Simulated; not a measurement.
# ZrSe2/ZrSe2 (1T bilayer): band edges against the vacuum level

Aim: where the band edges of ZrSe2/ZrSe2 (1T bilayer) lie below the vacuum, level by level.

Calculated with an electronic-structure code; density functionals and G0W0, plane waves, PAW, Coulomb interaction cut off across the vacuum.

**1. The structure**

The cell holds 6 atoms: 2 Zr and 4 Se. Its edges and angles: a = 3.758 Å, b = 3.758 Å, c = 42.800 Å, α = 90.0°, β = 90.0°, γ = 120.0°. Regions: layer 1 (ZrSe2), 3 atoms (1 Zr and 2 Se); layer 2 (ZrSe2), 3 atoms (1 Zr and 2 Se). Vacuum lies along c.

The structure was relaxed with PBE-D3(BJ). In the band run's own cell and settings the largest force is 0.10 eV/Å. The runs that relaxed it are not among those shown. The Coulomb interaction is cut off across the vacuum.

**2. PBE, 6×6×1 mesh**

The cheap functional maps the bands first; the places of the edges decide which points the dearer methods must see.

This step: DFT, PBE, plane waves, PAW; PAW set soft_1.

Contents of input.yaml:

```yaml
crystal:
  lattice:
    - [3.7578087134, 0.0, 0.0]
    - [-1.8789043567, 3.2543578084, 0.0]
    - [0.0, 0.0, 42.8]
  atoms:
    - { symbol: Zr, position: [0.0, 0.0, 0.4226033834] }
    - { symbol: Se, position: [0.3333333333, 0.6666666667, 0.4596277667] }
    - { symbol: Se, position: [0.6666666667, 0.3333333333, 0.3854074656] }
    - { symbol: Zr, position: [0.6666666667, 0.3333333333, 0.5773966166] }
    - { symbol: Se, position: [0.0, 0.0, 0.6145925344] }
    - { symbol: Se, position: [0.3333333333, 0.6666666667, 0.5403722333] }
  periodic: [true, true, false]
kpoints:
  mp_grid: { grid: [6, 6, 1] }
  band_path:
    path:
      - [0, 0, 0]
      - [0.5, 0, 0]
      - [0.3333333333333, 0.3333333333333, 0]
      - [0, 0, 0]
    npoints: 10
hamiltonian:
  xc: pbe
  pseudopotentials: { kind: paw, paw: { folder: soft_1 } }
scf:
  occupations: { method: fermi_dirac, width: 0.02 }
  n_extra_bands: 6
output:
  eigenvalues: true
  forces: true
  stress: true
  write_density: true
  write_potential: true
  elf: true
  volumetric_format: npy
```

The run is started by

```bash
dft run input.yaml --threads 4 --pin off --max-ram 17510MiB --backend cpu --events-out ev --progress --plain --runs-dir out
```

Numbers of over 12 decimals in the logs are rounded to 6 here.

Log:

```text
scf.n_extra_bands = 6 over 44 filled bands (N_el = 88.0): the run solves 50 bands
Engine: dft, aarch64-unknown-linux-gnu
Pseudopotentials: kind: paw
Pseudopotential: Zr, paw, valence charge 12, recommended cutoff 420 eV (normal), soft_1/Zr.paw
Pseudopotential: Se, paw, valence charge 16, recommended cutoff 420 eV (normal), soft_1/Se.paw
Functional definition: PBE
  parameter kappa = 0.804
  parameter beta = 0.066725
  exchange = pbe_x(kappa = kappa, mu = beta*pi^2/3)
  correlation = pbe_c(beta = beta)
Crystal: 6 atoms, lattice volume = 523.412 Å³
Basis set: ecut = 420 eV, 10283 PW (Γ), exchange–correlation on 54×54×576 points (8 copies of the dense FFT grid, shifted against one another)
Bands: 50, of which v1, the nominal top of the filled ones, is band 44 counted from 1 (43 counted from 0)
Symmetry: 12 space group operations
Space group: P-3m1 (ITA 164), of the structure as read, at distance tolerance 8.1e-5 Å
k-points: 7 of 36
Non-local potential: Zr, projectors of the file, l = 0: 3, l = 1: 2, l = 2: 2, l = 3: 1
Non-local potential: Se, projectors of the file, l = 0: 2, l = 1: 2, l = 2: 3, l = 3: 1
PAW form: soft (Blöchl's): semilocal exchange-correlation on the pseudo side does not see the compensation charge
PAW one-centre angular grid: Zr, 590 points (default); XC on 64 Gauss nodes
PAW one-centre angular grid: Se, 590 points (default); XC on 64 Gauss nodes
Initial density: superposition of atomic densities (neutral atoms: chi_scale 0, normalization atom)
Initial wavefunctions: pseudopotential atomic-orbital guess
Functional: x = pbe(κ = 0.804, μ = 0.219515), c = pbe(β = 0.066725)
SCF iter   1: F=—  HF=-30253.075481 eV  |F-HF|=—  |Δ(HF+E_count)|=         —  Δρ=2.06e-2  dr2=3.38e0  ethr=3.10e-3  ⟨swp⟩=11.0  Hψ=1669  notcnv=0
preconditioner: auto → Resta (q_TF=auto, 2.027 Å⁻¹)  ε∞=2.5  [insulator: Δε(μ)=0.882 eV  Ē_g=7.435 eV  σ=0.020 eV  W_gap=1.00  n_scr=80 (ndim 8)  ℏωp=9.2 eV  f_vac=0.685  D(μ)=0.00/eV (n_scr^D=0)  ε∞_Penn≈2.5  vacuum switching on, ρ_ref=4.0e-3 e/Å³]
SCF iter   2: F=—  HF=-30252.208939 eV  |F-HF|=—  |Δ(HF+E_count)|=   8.67e-1  Δρ=8.70e-3  dr2=6.02e-1  ethr=3.10e-3  ⟨swp⟩=4.0  Hψ=719  notcnv=0  defer=10
SCF iter   3: F=—  HF=-30252.134541 eV  |F-HF|=—  |Δ(HF+E_count)|=   7.44e-2  Δρ=4.97e-3  dr2=1.68e-1  ethr=6.84e-4  ⟨swp⟩=3.1  Hψ=600  notcnv=0  defer=10
SCF iter   4: F=—  HF=-30252.120785 eV  |F-HF|=—  |Δ(HF+E_count)|=   1.38e-2  Δρ=1.62e-3  dr2=2.71e-2  ethr=1.91e-4  ⟨swp⟩=3.9  Hψ=629  notcnv=0  defer=10
SCF iter   5: F=—  HF=-30252.125550 eV  |F-HF|=—  |Δ(HF+E_count)|=   4.77e-3  Δρ=9.15e-4  dr2=4.75e-2  ethr=3.08e-5  ⟨swp⟩=3.6  Hψ=609  notcnv=0  defer=10
SCF iter   6: F=—  HF=-30252.121243 eV  |F-HF|=—  |Δ(HF+E_count)|=   4.31e-3  Δρ=2.51e-4  dr2=4.30e-4  ethr=3.08e-5  ⟨swp⟩=3.4  Hψ=534  notcnv=0  defer=9
SCF iter   7: F=—  HF=-30252.121517 eV  |F-HF|=—  |Δ(HF+E_count)|=   2.74e-4  Δρ=1.11e-4  dr2=6.61e-5  ethr=4.88e-7  ⟨swp⟩=3.7  Hψ=785  notcnv=0  defer=8
SCF iter   8: F=—  HF=-30252.121702 eV  |F-HF|=—  |Δ(HF+E_count)|=   1.85e-4  Δρ=2.80e-5  dr2=1.33e-5  ethr=7.52e-8  ⟨swp⟩=3.6  Hψ=676  notcnv=0  defer=8
SCF iter   9: F=—  HF=-30252.121701 eV  |F-HF|=—  |Δ(HF+E_count)|=   6.55e-7  Δρ=6.24e-6  dr2=1.86e-7  ethr=1.51e-8  ⟨swp⟩=2.9  Hψ=526  notcnv=0  defer=8
SCF iter  10: F=-30252.121702 eV  HF=-30252.121702 eV  |F-HF|=2.58e-8  |Δ(HF+E_count)|=   4.31e-7  Δρ=1.23e-6  dr2=1.92e-8  ethr=1.14e-10  ⟨swp⟩=24.4  Hψ=3520  notcnv=0
SCF 1 converged in 10 iterations: F = -30252.121702 eV  dr2 = 1.92e-8
[...]
NSCF: frozen V_eff on 31 k-points
SCF converged after 10 iterations
Free energy (F): -30252.121702 eV
Harris-Foulkes:  -30252.121702 eV  (|F-HF|=2.58e-8)
Internal energy: -30252.121668 eV  (E = F + TS)
E sigma→0 (E₀):  -30252.121685 eV
Entropy (-TS):   -0.000033 eV (-0.006 meV/atom)
Fermi energy:    -5.384663 eV
--- Per-component energies (eV) ---
  E_band       = -3048.025378
  E_kinetic    = 1075.170792
  E_local      = -387768.561504  (includes V_loc(G=0)·N_el)
  E_nonlocal   = -1272.450606
  E_hartree    = 193293.343319
  E_xc         = -652.003719
  E_vxc        = -729.746837  (∫ρ·V_xc dr)
  E_paw        = -14446.554216  (= ΣΔE_a)
  E_vpaw       = -939.140411  (= ΣTr[D̂ρ^β])
  E_aug_tail   = -0.001556  (compensation charges beyond the density's cutoff)
  E_ewald      = 179518.935821
  E_smearing   = -0.000033  (= −TS)
  E_closure    = -0.000000  (closes the sum)
  Σ components = -30252.121702   (vs F -30252.121702, Δ=0.00e0)
--- Forces (eV/Å), atoms counted from 1 ---
  atom   1  Zr    -0.00000000    -0.00000000    -0.05486926
  atom   2  Se     0.00000000    -0.00000000    -0.00896589
  atom   3  Se    -0.00000000     0.00000000    -0.09518638
  atom   4  Zr     0.00000000     0.00000000     0.05486926
  atom   5  Se     0.00000000    -0.00000000     0.09518638
  atom   6  Se     0.00000000     0.00000000     0.00896589
  max |Σ_I F_I| component: 1.39e-17 eV/Å
--- 2D stress c σ (N/m, compression-positive) ---
        2.610162       0.000000       0.000000
       -0.000000       2.610162       0.000000
        0.000000       0.000000       0.000000
  P = ½ c Tr σ = 2.6102 N/m
--- Band table (eV; the first three rows and the last of 7) ---
  k-point 0: bands = [... 40 lower, -5.6125, -5.6125, -5.5250, -5.5250, -4.4607, -4.4607, -4.4601, -4.4601, ... 2 higher]
  k-point 1: bands = [... 40 lower, -6.6757, -6.2810, -6.2147, -5.9760, -4.5481, -4.4883, -3.7191, -3.6858, ... 2 higher]
  k-point 2: bands = [... 40 lower, -7.0189, -6.6840, -6.6108, -6.5273, -5.0397, -4.9003, -3.1216, -3.0936, ... 2 higher]
  k-point 6: bands = [... 40 lower, -7.7377, -7.6131, -7.6131, -7.2797, -3.6734, -3.6734, -3.2765, -3.1507, ... 2 higher]
```

Run time: 9.4 s. Hardware: 4 threads of Arm Neoverse V1, shared host; peak memory 1.1 GiB.

Reading the cycles: dr2 is the Hartree energy of the density residual (eV), the measure of convergence; HF is the Harris–Foulkes estimate of the energy, which meets the free energy F at convergence.

Numbers from this step:

```yaml
filled_bands: 44
gap: 0.2885 eV
valence_top_at: Γ
conduction_bottom_at: M
least_direct_gap: 1.064 eV
cell_height: 42.80 Å
thickness_between_outer_atoms: 9.809 Å
ionisation_potential_top_face: 5.525 eV
electron_affinity_top_face: 5.236 eV
```

The gap is indirect, with the least direct gap 0.78 eV higher.

Table of planar mean of the electrostatic potential energy by height above the sheet's middle:

```
height above the sheet's middle (Å)  planar mean of the electrostatic potential energy (eV)
                                 -9                                                 -2.3e-4
                                 -8                                                -0.00387
                                 -7                                                 -0.0756
                                 -6                                                   -1.61
                                 -5                                                   -6.69
                                 -4                                                   -12.0
                                 -3                                                   -16.2
                                 -2                                                   -8.22
                                 -1                                                   -4.71
                                  0                                                  -0.558
                                  1                                                   -4.71
                                  2                                                   -8.22
                                  3                                                   -16.2
                                  4                                                   -12.0
                                  5                                                   -6.69
                                  6                                                   -1.61
                                  7                                                 -0.0756
                                  8                                                -0.00387
                                  9                                                 -2.3e-4
```

**3. HSE06, 6×6×1 mesh**

The screened hybrid is the usual rung above semilocal functionals: a quarter of exact exchange, cut off beyond a few ångström.

This step: DFT, HSE06, plane waves, PAW; PAW set soft_1.

Edit input.yaml of step 2 so:

```diff
@@ -16,13 +16,9 @@
   band_path:
-    path:
-      - [0, 0, 0]
-      - [0.5, 0, 0]
-      - [0.3333333333333, 0.3333333333333, 0]
-      - [0, 0, 0]
-    npoints: 10
+    path: [[0.0, 0.0, 0.0], [0.5, 0.0, 0.0], [0.3333333333, 0.3333333333, 0.0]]
+    npoints: 1
 hamiltonian:
-  xc: pbe
+  xc: hse06
   pseudopotentials: { kind: paw, paw: { folder: soft_1 } }
 scf:
-  occupations: { method: fermi_dirac, width: 0.02 }
+  occupations: { method: fixed }
   n_extra_bands: 6
@@ -30,7 +26 @@
   eigenvalues: true
-  forces: true
-  stress: true
-  write_density: true
-  write_potential: true
-  elf: true
-  volumetric_format: npy
```

Log:

```text
[...]
davidson cushion auto → on  (no smearing: the cushion is to keep the highest requested band from converging to the state above it; pin scf.eigensolver.cushion to override)
Crystal: 6 atoms, lattice volume = 523.412 Å³
Basis set: ecut = 420 eV, 10283 PW (Γ)
Bands: 50, of which v1, the nominal top of the filled ones, is band 44 counted from 1 (43 counted from 0)
[... 1 set-up line left out ...]
[...]
k-points: 7 of 36
[...]
iter 1 solved again at ethr=3.87e-3 eV; its pass at ethr=1.00e-1 eV (dr2=3.40e0 eV) is discarded
[...]
SCF iter   9: F=-30252.125635 eV  HF=-30252.125641 eV  |F-HF|=5.80e-6  |Δ(HF+E_count)|=   5.55e-5  Δρ=1.98e-5  dr2=6.28e-6  ethr=3.47e-7  ⟨swp⟩=4.0  Hψ=876  notcnv=0
SCF 1 stopped early in 9 iterations: F = -30252.125635 eV  dr2 = 6.28e-6
[...]
NSCF: frozen V_eff on 3 k-points
hybrid SCF converged: 2 outer / 11 inner (+9 warm-up), last move |dexx| = 3.39e-6 eV, tail = 2.11e-7 eV
Stability not checked: this state was not tested for a lower state beside it, because the functional holds exact exchange (a hybrid, or Hartree-Fock), whose exchange loop this test does not read (fock_operator; see scf.lower_state_search)
Free energy (F): -30263.345722 eV
Frozen-core exchange: fock
[...]
Internal energy: -30263.345722 eV  (E = F + TS)
E sigma→0 (E₀):  -30263.345722 eV
Fermi energy:    -6.069739 eV
[...]
--- Band table (eV; the first three rows and the last of 7) ---
  k-point 0: bands = [... 40 lower, -6.1627, -6.1627, -6.0697, -6.0697, -4.2462, -4.2462, -4.2446, -4.2446, ... 2 higher]
  k-point 1: bands = [... 40 lower, -7.3268, -6.8511, -6.7754, -6.5586, -4.3575, -4.2954, -3.4534, -3.4236, ... 2 higher]
  k-point 2: bands = [... 40 lower, -7.7229, -7.3570, -7.2770, -7.1684, -4.9040, -4.7628, -2.7429, -2.7130, ... 2 higher]
  k-point 6: bands = [... 40 lower, -8.5383, -8.4382, -8.4382, -8.0073, -3.3501, -3.3501, -2.9314, -2.7887, ... 2 higher]
  the weakly bound empty levels are not read free of the cell's end (exact_exchange)
```

It took 3.3 min on 4 threads; peak memory 9.6 GiB; 12 min of CPU time.

This step gave:

```
gap                             : 0.9409 eV
valence top at                  : Γ
conduction bottom at            : M
least direct gap                : 1.824 eV
cell height                     : 42.80 Å
thickness between outer atoms   : 9.809 Å
ionisation potential (top face) : 6.070 eV
electron affinity (top face)    : 5.129 eV
exact-exchange fraction         : 0.25
```

The gap stands +0.65 eV against PBE.

**4. G0W0@PBE, 356 bands, 6×6×1 mesh**

G0W0 replaces the xc potential by the self-energy, built once from these orbitals. Only a window of levels is corrected, while the sums run over the empty bands that the input names. This step takes PAW set soft_1 files.

This step: G0W0 on PBE, plane waves, PAW; PAW set soft_1.

Edit input.yaml of step 3 so:

```diff
@@ -15,7 +15,4 @@
   mp_grid: { grid: [6, 6, 1] }
-  band_path:
-    path: [[0.0, 0.0, 0.0], [0.5, 0.0, 0.0], [0.3333333333, 0.3333333333, 0.0]]
-    npoints: 1
 hamiltonian:
-  xc: hse06
+  xc: pbe
   pseudopotentials: { kind: paw, paw: { folder: soft_1 } }
@@ -23,4 +20,7 @@
   occupations: { method: fixed }
-  n_extra_bands: 6
-output:
-  eigenvalues: true
+gw:
+  n_empty_bands: 312
+  ecut_chi: 41
+  qp_bands: [v2, c2]
+  qp_kpoints: band_edges
+  screening: { model: contour_deformation }
```

Log:

```text
[...]
Crystal: 6 atoms, lattice volume = 523.412 Å³
Basis set: ecut = 420 eV, 10283 PW (Γ)
Bands: 53, of which v1, the nominal top of the filled ones, is band 44 counted from 1 (43 counted from 0)
[... 1 set-up line left out ...]
[...]
k-points: 7 of 36
[...]
1    46     -4.4883   -10.3934    -4.3671   -15.4595  0.6942    -3.7518    -3.7892  root
[...]
3    43     -6.6724   -17.3727     2.2797   -14.9557  0.6962    -6.8108    -6.8098  root
     3    44     -6.5858   -17.4445     2.2458   -15.0729  0.6994    -6.7127    -6.7117  root
     3    45     -5.2365   -10.0755    -3.8332   -14.5117  0.7055    -4.6118    -4.6334  root
     3    46     -5.0693   -10.4597    -3.8153   -14.9057  0.7021    -4.4113    -4.4386  root
[key lines of the parts left out:]
SCF converged after 10 iterations
Free energy (F): -30252.121712 eV
Fermi energy:    -5.524912 eV
```

Run time: 2.8 min. Hardware: 4 threads; peak memory 2.8 GiB; 11 min of CPU time.

Numbers from this step:

```
bands summed                                 : 356
plane waves in the screening matrix          : 267
G0W0 gap on the mesh                         : 0.8824 eV
k of the valence top                         : 0, 0, 0
k of the conduction bottom                   : 0, -0.5, 0
starting gap on the mesh                     : 0.2884 eV
least direct G0W0 gap on the computed points : 1.816 eV
```

The gap on the mesh goes from 0.29 eV to 0.88 eV, a correction of +0.59 eV. Between the two edge states, bare exchange in place of the xc potential would open the gap by 6.17 eV, and correlation takes back 5.57 eV.

**5. G0W0@PBE, 815 bands, 6×6×1 mesh**

Another rung: the empty bands reach about as high as the screening cutoff, so the two stay in balance.

Edit input.yaml of step 4 so:

```diff
@@ -20,5 +20,6 @@
   occupations: { method: fixed }
+  convergence: { dr2_threshold: 1.0e-10 }
 gw:
-  n_empty_bands: 312
-  ecut_chi: 41
+  n_empty_bands: 771
+  ecut_chi: 75.0
   qp_bands: [v2, c2]
```

Log:

```text
[...]
Crystal: 6 atoms, lattice volume = 523.412 Å³
Basis set: ecut = 420 eV, 10283 PW (Γ)
Bands: 53, of which v1, the nominal top of the filled ones, is band 44 counted from 1 (43 counted from 0)
[... 1 set-up line left out ...]
[...]
k-points: 7 of 36
[...]
1    46     -4.4882   -10.3934    -4.5917   -15.4595  0.6890    -3.9995    -4.0137  root
[...]
3    43     -6.6723   -17.3727     2.0235   -14.9556  0.6898    -7.0756    -7.0660  root
     3    44     -6.5857   -17.4445     1.9837   -15.0728  0.6930    -6.9828    -6.9737  root
     3    45     -5.2364   -10.0754    -4.0418   -14.5117  0.7008    -4.8338    -4.8419  root
     3    46     -5.0692   -10.4597    -4.0312   -14.9057  0.6971    -4.6444    -4.6543  root
[key lines of the parts left out:]
SCF converged after 12 iterations
Free energy (F): -30252.121712 eV
Fermi energy:    -5.524822 eV
```

Wall time 16 min (4 threads); peak memory 7 GiB.

Numbers from this step:

| Item | Value |
| --- | --- |
| bands summed | 815 |
| plane waves in the screening matrix | 799 |
| G0W0 gap on the mesh | 0.9763 eV |
| k of the valence top | 0, 0, 0 |
| k of the conduction bottom | 0, -0.5, 0 |
| starting gap on the mesh | 0.2884 eV |
| least direct G0W0 gap on the computed points | 1.891 eV |

Against the run with 6×6×1 mesh, 312 empty bands, screening to 41 eV, PAW set soft_1 files, the gap moves by +0.09 eV.

**6. Edges on one scale**

Energies in eV below the vacuum level of the top face. Times are wall times on 4 threads of Arm Neoverse V1, shared host, good to a factor of about two.

```
              level   mesh  ionisation potential  electron affinity  difference     time
                PBE  6×6×1                  5.52               5.24        0.29    9.4 s
              HSE06  6×6×1                  6.07               5.13        0.94  3.3 min
G0W0@PBE, 356 bands  6×6×1                  5.52               4.63        0.88  2.8 min
G0W0@PBE, 815 bands  6×6×1                  5.82               4.84        0.98   16 min
```

**7. What came out**

```yaml
pbe: IP 5.52 eV, EA 5.24 eV
hse06: IP 6.07 eV, EA 5.13 eV
g0w0_pbe_815_bands_short_of_the_band_limit: IP 5.82 eV, EA 4.84 eV
estimated_g0w0_limit: IP 6.05 eV, EA 5.00 eV
known_limits: not at the basis limit; coarse mesh for a sheet; no spin-orbit coupling
```

From 356 to 815 bands the ionisation potential grows by +0.30 eV while the gap changes by +0.09 eV. A line in one over the bands estimates limits of 6.05 eV and 5.00 eV. Against PBE, G0W0 at that limit moves the valence edge by −0.53 eV and the conduction edge by +0.23 eV. Absolute G0W0 levels, the valence edge above all, usually converge more slowly with bands than the gap, and all values hold for this one mesh. The mesh in the plane is coarse for a sheet; gap and any exciton binding can still move on denser ones. The many-body steps are scalar-relativistic: spin-orbit coupling is not in them.

[Paths, hosts, dates, memory and timing lines, banners, echoed tables and standing remarks are left out of the program output.]

[Logs are printed without paths, hosts, clocks, repeated set-up lines and the standing remarks that a program may print on its own settings, such as how far it seeks lower states.]

[Runs of the session that timed out or met a known fault of the program may be left out.]

[Cells called generated may have been cut or substituted from an entry of the Crystallography Open Database or the Materials Project.]

[Hosts, paths, dates, database ids (printed as entryN), source tags and the programs' standing remarks are cut or masked in the printed files.]
